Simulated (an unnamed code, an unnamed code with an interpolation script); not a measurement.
# AcOCl (P4/nmm): quasiparticle bands by Wannier interpolation

Aim: the G0W0 bands of AcOCl (P4/nmm) along the symmetry lines, with the gap off the mesh.

Method: LDA, Wannier functions and G0W0, plane waves, PAW, in the unnamed code.

Report form: the programs' logs are mostly left out.

The database entry behind the starting cell is an old determination (1949), so it need not match the best structure at ambient conditions.

## (1) Starting point

The structure is tetragonal, space group P4/nmm (No. 129). Conventional cell: a = 4.250 Å, b = 4.250 Å, c = 7.080 Å, α = 90.00°, β = 90.00°, γ = 90.00°. Ac has 4 O at 2.48 Å and 6 Cl at 3.26 to 3.82 Å nearest. Cl has 6 Ac at 3.26 to 3.82 Å and 4 O at 3.32 Å nearest. Nearest to O lie 4 Ac at 2.48 Å. Farther neighbours and most contacts between anions are not listed.

As a file:

```cif
data_structure
_symmetry_space_group_name_H-M 'P4/nmm:1'
_symmetry_Int_Tables_number 129
_cell_length_a 4.2500
_cell_length_b 4.2500
_cell_length_c 7.0800
_cell_angle_alpha 90.000
_cell_angle_beta 90.000
_cell_angle_gamma 90.000
_cell_volume 127.88
loop_
_atom_site_label
_atom_site_type_symbol
_atom_site_symmetry_multiplicity
_atom_site_Wyckoff_symbol
_atom_site_fract_x
_atom_site_fract_y
_atom_site_fract_z
_atom_site_occupancy
Ac1 Ac 2 c 0.00000 0.50000 0.18000 1
Cl1 Cl 2 c 0.00000 0.50000 0.64000 1
O1 O 2 a 0.00000 0.00000 0.00000 1
```

The cell and positions come from the Crystallography Open Database and are kept as given unless a step says otherwise. Spin-orbit coupling is left out unless a step names it.

## (2) LDA bands

The cheap functional maps the bands first; the places of the edges decide which points the dearer methods must see.

This step: DFT, LDA, plane waves, PAW; PAW set dft+soft_1.

input.yaml reads:

```yaml
crystal:
  lattice:
    - [4.25, 0.0, 0.0]
    - [0.0, 4.25, 0.0]
    - [0.0, 0.0, 7.08]
  atoms:
    - { symbol: Ac, position: [0.0, 0.5, 0.18] }
    - { symbol: Ac, position: [0.5, 0.0, 0.82] }
    - { symbol: Cl, position: [0.0, 0.5, 0.64] }
    - { symbol: Cl, position: [0.5, 0.0, 0.36] }
    - { symbol: O, position: [0.0, 0.0, 0.0] }
    - { symbol: O, position: [0.5, 0.5, 0.0] }
kpoints:
  mp_grid: { grid: [4, 4, 2] }
  band_path:
    path:
      - [[0.0, 0.0, 0.0], [0.0, 0.5, 0.0], [0.5, 0.5, 0.0], [0.0, 0.0, 0.0], [0.0, 0.0, 0.5], [0.0, 0.5, 0.5], [0.5, 0.5, 0.5], [0.0, 0.0, 0.5]]
      - [[0.0, 0.5, 0.0], [0.0, 0.5, 0.5]]
      - [[0.5, 0.5, 0.0], [0.5, 0.5, 0.5]]
    npoints: 10
hamiltonian:
  xc: lda
  pseudopotentials:
    kind: paw
    paw: { Cl: "soft_1/Cl.paw", O: "soft_1/O.paw" }
    xc_functional: pbe
scf:
  occupations: { method: fermi_dirac, width: 0.02 }
  n_extra_bands: 68
output:
  eigenvalues: true
  fatbands: true
  write_density: true
  write_potential: true
  elf: true
  volumetric_format: npy
```

The run is started by

```
> dft run input.yaml --threads 8 --pin off --max-ram 18432MiB --backend cpu --events-out ev --progress --plain --runs-dir out
```

Wall time 5.1 s (8 threads of AMD EPYC 9B45 (Zen 5), shared host); peak memory 1.8 GiB.

This step gave:

- filled bands: 34
- gap: 4.064 eV
- valence top at: k = (0.300, 0.300, 0.500)
- conduction bottom at: Γ
- least direct gap: 4.086 eV

The gap is indirect, with the least direct gap 0.02 eV higher.

Electrostatic potential energy in the ac plane at fractional y = 0.000, with atoms of Ac and Cl and O within 0.2 Å of it. With pseudopotentials it is smooth inside the atoms' cores, unlike the true potential.

Values in eV, 23 rows by 14 columns, each cell a mean:
```
-32 -23   0   9   5  -3 -10 -13  -8   0   7  10 -10 -26
-14  -5   8   6  -4 -24 -55 -67 -44 -15   0   8   5  -9
 11  12   9   1 -18 -69 -69 -48 -77 -48 -10   5  11  12
 14  12   8  -2 -31 -81 -25  12 -58 -67 -18   3  10  13
 13  12   8  -2 -27 -81 -37   6 -64 -64 -16   2  10  13
 13  12   9   2 -13 -53 -77 -76 -73 -35  -7   5  10  12
 13  12  10   6  -2 -17 -36 -44 -29 -10   1   8  11  13
 14  13  12  10   6   2  -3  -5  -2   4   8  11  12  13
 14  14  13  12  10   8   7   6   7   9  11  12  13  14
 15  14  14  14  13  12  11  11  11  12  13  14  14  15
 15  15  15  14  14  12  11  11  12  13  14  14  15  15
 15  15  15  14  13   9   3   0   5  11  13  15  15  15
 15  15  15  13   9  -8 -21 -24 -18   0  11  14  15  15
 14  14  14  12   1 -23 -31 -32 -30 -14   7  13  14  14
 14  14  14  11  -2 -26 -32 -32 -31 -19   5  13  14  14
 13  14  14  12   2 -21 -30 -32 -29 -13   7  13  14  13
 13  13  13  13  10  -3 -16 -20 -13   3  11  13  13  13
 13  13  14  14  13  10   6   4   7  11  13  14  14  13
 13  13  14  14  14  14  13  13  13  14  14  14  14  13
 13  13  15  15  15  14  14  14  14  14  15  15  14  13
 -2   6  14  15  14  14  13  13  13  14  15  15  12   2
-27 -18   5  14  13  12  11  10  11  12  14  13  -4 -22
-40 -27  -3  12  11   8   6   5   6   9  12  10 -14 -32
```
Columns run along a (4.2 Å; values clipped at the 3rd and 97th percentile), rows up along c (7.1 Å). Atoms in or near the plane, at fractional coordinates: Ac at (0.50, 0.82), Cl at (0.50, 0.36), O at (0.00, 0.00).

Valence density in the ac plane at fractional y = 0.000, with atoms of Ac and Cl and O within 0.2 Å of it. It is the smooth field of the valence electrons, not physical close to the nuclei.

Ten steps, logarithmic in the rise over the least value, from '_' (0 e/Å³) to '@' (21 e/Å³), each cell a mean:
```
##**==::::::------::::--++**
++==--::--==++++++==::::--++
--::::::==**%%%%##++--::::::
......::==##%%@@%%**==::....
......::==##%%@@%%**==::....
____..::--++####**==--....__
____....::====++==--::..____
______....::::..::::..______
________......__......______
__________....::....________
________....::::::....______
______....::------::....____
____....::========--::..____
____..::--==========::....__
____..::--====--====--....__
____..::--==========::....__
____....::--======--::..____
____......::----::::....____
............................
::::........____..........::
==--::....__________....--==
**++--::..............::==**
##**==::....::::......--++##
```
Columns run along a (4.2 Å), rows up along c (7.1 Å). Atoms in or near the plane, at fractional coordinates: Ac at (0.50, 0.82), Cl at (0.50, 0.36), O at (0.00, 0.00).

## (3) Wannier functions (Ac:6d Ac:5f Cl:3p O:2p) on 8×8×4

Localised functions give a small Hamiltonian that interpolates between mesh points at no cost.

This step: maximally localised Wannier functions, LDA, plane waves, PAW; PAW set dft+soft_1.

input.yaml, the sections that differ from step 2:

```yaml
kpoints:
  mp_grid: { grid: [4, 4, 2] }
scf:
  occupations: { method: fixed }
  n_extra_bands: 68
output:
  wannier:
    kmesh: [8, 8, 4]
    projections:
      - { species: Ac, l: d, shell: 6 }
      - { species: Ac, l: f, shell: 5 }
      - { species: Cl, l: p, shell: 3 }
      - { species: O, l: p, shell: 2 }
    minimise: true
    write_hr: true
    seedname: w
    conv_tol: 1.0e-06
    max_iter: 20000
    stability_check: false
    disentanglement:
      window: [5.29, 20.44]
      frozen_window: [5.29, 13.46]
      conv_tol: 1.0e-08
# crystal, hamiltonian: as in step 2
```

The job ended after 26 s (8 threads; peak memory 2.5 GiB; 2.5 min of CPU time).

This step gave:

```yaml
gauge_invariant_spread: 63.90 Å²
diagonal_spread: 0.06325 Å²
off_diagonal_spread: 10.21 Å²
total_spread: 74.17 Å²
least_projectability: 0.3798
localisation_steps: 2066
disentanglement_steps: 710
r_m_s_interpolation_error: 6.42e-4 eV
r_m_s_error_near_the_gap: 6.97e-4 eV
```

Near the gap the model misses directly solved bands by 0.7 meV r.m.s. and by 5 meV at most in the window tested. This tests the starting bands, not the corrections carried with them.

Wannier functions, by row:

| function | x (Å) | y (Å) | z (Å) | spread (Å²) | nearest atom | distance (Å) |
| --- | --- | --- | --- | --- | --- | --- |
| 1 | 0.001 | 2.128 | 0.607 | 1.875 | Ac1 | 0.667 |
| 2 | -0.004 | 2.124 | 2.137 | 2.578 | Ac1 | 0.862 |
| 3 | -0.001 | 2.121 | 2.137 | 2.577 | Ac1 | 0.862 |
| 4 | 0.001 | 2.128 | 0.986 | 5.31 | Ac1 | 0.288 |
| 5 | 0.532 | 1.661 | 1.417 | 1.974 | Ac1 | 0.72 |
| 6 | 2.129 | -0.001 | 6.473 | 1.875 | Ac2 | 0.667 |
| 7 | 2.121 | 0.001 | 4.943 | 2.577 | Ac2 | 0.862 |
| 8 | 2.124 | 0.003 | 4.943 | 2.578 | Ac2 | 0.862 |
| 9 | 2.128 | -0.001 | 6.094 | 5.309 | Ac2 | 0.288 |
| 10 | 1.667 | -0.536 | 5.664 | 1.976 | Ac2 | 0.719 |
| 11 | -0.301 | 2.735 | 1.413 | 2.098 | Ac1 | 0.694 |
| 12 | 0.635 | 2.262 | 1.402 | 2.225 | Ac1 | 0.662 |
| 13 | -0.026 | 1.489 | 1.392 | 2.262 | Ac1 | 0.648 |
| 14 | -0.63 | 2.301 | 1.399 | 2.199 | Ac1 | 0.666 |
| 15 | 0.011 | 2.133 | 1.004 | 1.65 | Ac1 | 0.271 |
| 16 | 0.338 | 2.724 | 1.413 | 2.065 | Ac1 | 0.702 |
| 17 | -0.554 | 1.694 | 1.411 | 1.989 | Ac1 | 0.715 |
| 18 | 2.726 | -0.331 | 5.666 | 2.071 | Ac2 | 0.7 |
| 19 | 1.489 | 0.016 | 5.688 | 2.263 | Ac2 | 0.647 |
| 20 | 2.294 | 0.631 | 5.681 | 2.205 | Ac2 | 0.665 |
| 21 | 2.269 | -0.634 | 5.678 | 2.22 | Ac2 | 0.662 |
| 22 | 2.133 | -0.007 | 6.076 | 1.65 | Ac2 | 0.271 |
| 23 | 1.687 | 0.55 | 5.668 | 1.986 | Ac2 | 0.716 |
| 24 | 2.733 | 0.308 | 5.666 | 2.092 | Ac2 | 0.696 |
| 25 | 0 | 2.125 | 4.457 | 1.453 | Cl3 | 0.074 |
| 26 | 0 | 2.125 | 4.511 | 1.379 | Cl3 | 0.02 |
| 27 | 0 | 2.125 | 4.511 | 1.379 | Cl3 | 0.02 |
| 28 | 2.125 | 0 | 2.623 | 1.453 | Cl4 | 0.074 |
| 29 | 2.125 | 0 | 2.569 | 1.379 | Cl4 | 0.02 |
| 30 | 2.125 | 0 | 2.569 | 1.379 | Cl4 | 0.02 |
| 31 | 0 | 0 | 0 | 1.208 | O5 | 0 |
| 32 | 0 | 0 | -0.092 | 1.432 | O5 | 0.092 |
| 33 | 0 | 0 | 0.092 | 1.432 | O5 | 0.092 |
| 34 | 2.125 | 2.125 | 0 | 1.208 | O6 | 0 |
| 35 | 2.125 | 2.125 | 0.092 | 1.432 | O6 | 0.092 |
| 36 | 2.125 | 2.125 | -0.092 | 1.432 | O6 | 0.092 |

Frozen up to 4.56 eV; above it the model need not follow the bands. Electronic bands along the path, in eV, zero at the valence-band top:

| point | band 31 | band 32 | band 33 | band 34 | band 35 | band 36 | band 37 | band 38 |
| --- | --- | --- | --- | --- | --- | --- | --- | --- |
| Γ | -1.18 | -0.44 | -0.02 | -0.02 | 4.06 | 5.93 | 6.10 | 6.63 |
| halfway | -1.27 | -0.62 | -0.37 | -0.35 | 5.08 | 5.76 | 6.29 | 6.55 |
| X | -1.06 | -1.06 | -0.44 | -0.44 | 5.41 | 5.41 | 6.29 | 6.29 |
| halfway | -0.69 | -0.69 | -0.32 | -0.32 | 5.80 | 5.80 | 6.36 | 6.36 |
| M | -0.62 | -0.62 | -0.19 | -0.19 | 6.34 | 6.34 | 6.58 | 6.58 |
| halfway | -0.94 | -0.93 | -0.56 | 0.00 | 5.93 | 5.99 | 6.12 | 6.54 |
| Γ | -1.18 | -0.44 | -0.02 | -0.02 | 4.06 | 5.93 | 6.10 | 6.63 |
| halfway | -1.16 | -0.69 | -0.06 | -0.06 | 4.31 | 5.72 | 5.99 | 6.38 |
| Z | -1.13 | -0.99 | -0.10 | -0.10 | 4.90 | 5.00 | 6.07 | 6.41 |
| halfway | -1.29 | -0.39 | -0.36 | -0.01 | 5.31 | 5.66 | 6.13 | 6.25 |
| R | -0.67 | -0.67 | -0.48 | -0.48 | 5.49 | 5.49 | 6.65 | 6.65 |
| halfway | -0.59 | -0.59 | -0.31 | -0.31 | 6.00 | 6.00 | 6.75 | 6.75 |
| A | -0.54 | -0.54 | -0.22 | -0.22 | 6.48 | 6.48 | 6.82 | 6.82 |
| halfway | -0.88 | -0.47 | -0.31 | -0.01 | 5.95 | 6.16 | 6.34 | 6.34 |
| Z | -1.13 | -0.99 | -0.10 | -0.10 | 4.90 | 5.00 | 6.07 | 6.41 |
| jump to X | -1.06 | -1.06 | -0.44 | -0.44 | 5.41 | 5.41 | 6.29 | 6.29 |
| halfway | -0.84 | -0.84 | -0.46 | -0.46 | 5.45 | 5.45 | 6.61 | 6.61 |
| R | -0.67 | -0.67 | -0.48 | -0.48 | 5.49 | 5.49 | 6.65 | 6.65 |
| jump to M | -0.62 | -0.62 | -0.19 | -0.19 | 6.34 | 6.34 | 6.58 | 6.58 |
| halfway | -0.62 | -0.62 | -0.21 | -0.21 | 6.52 | 6.52 | 6.56 | 6.56 |
| A | -0.54 | -0.54 | -0.22 | -0.22 | 6.48 | 6.48 | 6.82 | 6.82 |

The same for Kohn-Sham, solved directly:

| point | band 31 | band 32 | band 33 | band 34 | band 35 | band 36 | band 37 | band 38 |
| --- | --- | --- | --- | --- | --- | --- | --- | --- |
| Γ | -1.18 | -0.44 | -0.02 | -0.02 | 4.06 | 4.65 | 5.54 | 5.93 |
| X | -1.06 | -1.06 | -0.44 | -0.44 | 5.41 | 5.41 | 5.91 | 5.91 |
| M | -0.62 | -0.62 | -0.19 | -0.19 | 5.96 | 5.96 | 6.57 | 6.57 |
| Γ | -1.18 | -0.44 | -0.02 | -0.02 | 4.06 | 4.65 | 5.54 | 5.93 |
| Z | -1.13 | -0.99 | -0.10 | -0.10 | 4.90 | 5.00 | 5.65 | 6.07 |
| R | -0.67 | -0.67 | -0.48 | -0.48 | 5.47 | 5.47 | 6.65 | 6.65 |
| A | -0.54 | -0.54 | -0.22 | -0.22 | 6.48 | 6.48 | 6.64 | 6.64 |
| Z | -1.13 | -0.99 | -0.10 | -0.10 | 4.90 | 5.00 | 5.65 | 6.07 |
| X | -1.06 | -1.06 | -0.44 | -0.44 | 5.41 | 5.41 | 5.91 | 5.91 |
| R | -0.67 | -0.67 | -0.48 | -0.48 | 5.47 | 5.47 | 6.65 | 6.65 |
| M | -0.62 | -0.62 | -0.19 | -0.19 | 5.96 | 5.96 | 6.57 | 6.57 |
| A | -0.54 | -0.54 | -0.22 | -0.22 | 6.48 | 6.48 | 6.64 | 6.64 |

## (4) G0W0 at every point of the mesh: 4×4×2 mesh, 533 empty bands, screening to 150 eV, PAW set soft_1 files

G0W0 replaces the xc potential by the self-energy, built once from these orbitals. Only a window of levels is corrected, while the sums run over the empty bands that the input names.

This step: G0W0 on LDA, plane waves, PAW; PAW set dft+soft_1.

input.yaml, the sections that differ from step 3:

```yaml
scf:
  occupations: { method: fixed }
gw:
  n_empty_bands: 533
  ecut_chi: 150.0
  qp_bands: [v12, c1]
  screening: { model: contour_deformation }
# crystal, kpoints, hamiltonian: as in step 3
# output: removed
```

Wall time 1.7 min (8 threads); peak memory 5 GiB; 12 min of CPU time.

Numbers from this step:

- bands summed: 567
- RPA ε∞ on this mesh (eigenvalues): 3.853, 4.051, 4.051
- plane waves in the screening matrix: 539
- q-points in the mesh: 32
- G0W0 gap on the mesh: 5.671 eV
- k of the valence top: 0.25, 0.25, -0.5
- k of the conduction bottom: 0, 0, 0
- starting gap on the mesh: 4.065 eV
- Z at the valence top: 0.7602
- Z at the conduction bottom: 0.8386
- least direct G0W0 gap on the computed points: 5.793 eV

The gap on the mesh goes from 4.06 eV to 5.67 eV, a correction of +1.61 eV. Between the two edge states, bare exchange in place of the xc potential would open the gap by 9.84 eV, and correlation takes back 8.24 eV.

## (5) Interpolating the corrections

A script adds the corrections, carried to the Wannier functions and back, to the LDA levels, along the path and on a 13×13×9 mesh.

```
G0W0 gap over the zone     : 5.633 eV
conduction bottom at       : Γ
starting gap over the zone : 4.063 eV
least direct G0W0 gap      : 5.793 eV
G0W0 gap on the mesh       : 5.671 eV
valence width, start       : 3.470 eV
valence width, G0W0        : 4.061 eV
gap by a rigid shift       : 5.669 eV
```

(Continued in part 2 of 2.)

[Paths, hosts, dates, memory and timing lines, banners, echoed tables and standing remarks are left out of the program output.]

[Logs are printed without paths, hosts, clocks, repeated set-up lines and the standing remarks that a program may print on its own settings, such as how far it seeks lower states.]

[Runs of the session that timed out or met a known fault of the program may be left out.]

[Hosts, paths, dates, database ids (printed as entryN), source tags and the programs' standing remarks are cut or masked in the printed files.]
